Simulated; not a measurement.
Records of electronic-structure calculations.

### The stack of 1T-SbSI under antimonene, upper layer turned by 180° under a gate

The cell holds 5 atoms: 1 I, 3 Sb and 1 S. Cell: a = 4.120 Å, b = 4.120 Å, c = 44.829 Å, α = 90.0°, β = 90.0°, γ = 120.0°. Regions: layer 1: 1T-SbSI, 3 atoms (1 I, 1 Sb and 1 S); layer 2: antimonene, 2 atoms (2 Sb). Vacuum lies along c.

```
method                                         : plane-wave DFT, PBE-D3(BJ), built-in PAW (and 2 further levels or steps)
program                                        : unnamed code
settings of one run                            : cutoff 420 eV, 54×54×1 k-mesh, Fermi-Dirac occupations, smearing width 0.05 eV, 2 layers, stack of 1T-SbSI under antimonene, upper layer turned by 180°, gates one, above, added electrons 0, PAW set soft 2, distance from the layer to a gate 5 Å
cost                                           : 12 runs, 1.5 h in all on 4 threads of Arm Neoverse V1, shared host (the runs of this entry)
notes                                          : The program’s warnings: xc potential rough in thin density. Spin-orbit coupling is left out, which matters for the bands of elements this heavy.
gap with uncharged gates                       : 0.346 eV
gate voltage at 15×10¹³ holes per cm²          : -10.77 V
gate voltage at 15×10¹³ electrons per cm²      : +9.67 V
total capacitance near 11.5×10¹³ holes per cm² : 2.27 µF/cm²
```

Putting 15×10¹³ holes per cm² on the layer takes -10.77 V on the gate; how far the Fermi level moves against the bands is taken for single layers without spin and with an even electron count alone. Between the first holes and the first electrons the voltage runs over 4.55 V: the drop across the plates for that charge, plus the way of the Fermi level through the region of the 0.35 eV gap. The zero of the voltage lies where the smearing puts the uncharged Fermi level.

[Logs are printed without paths, hosts, clocks, repeated set-up lines and the standing remarks that a program may print on its own settings, such as how far it seeks lower states.]

[Hosts, paths, dates, database ids (printed as entryN), source tags and the programs' standing remarks are cut or masked in the printed files.]

[Maps of the electrostatic potential energy from the program leave out the sawtooth potential of an applied field or a dipole correction, so their vacuum need not be flat; planar profiles and work functions include it.]
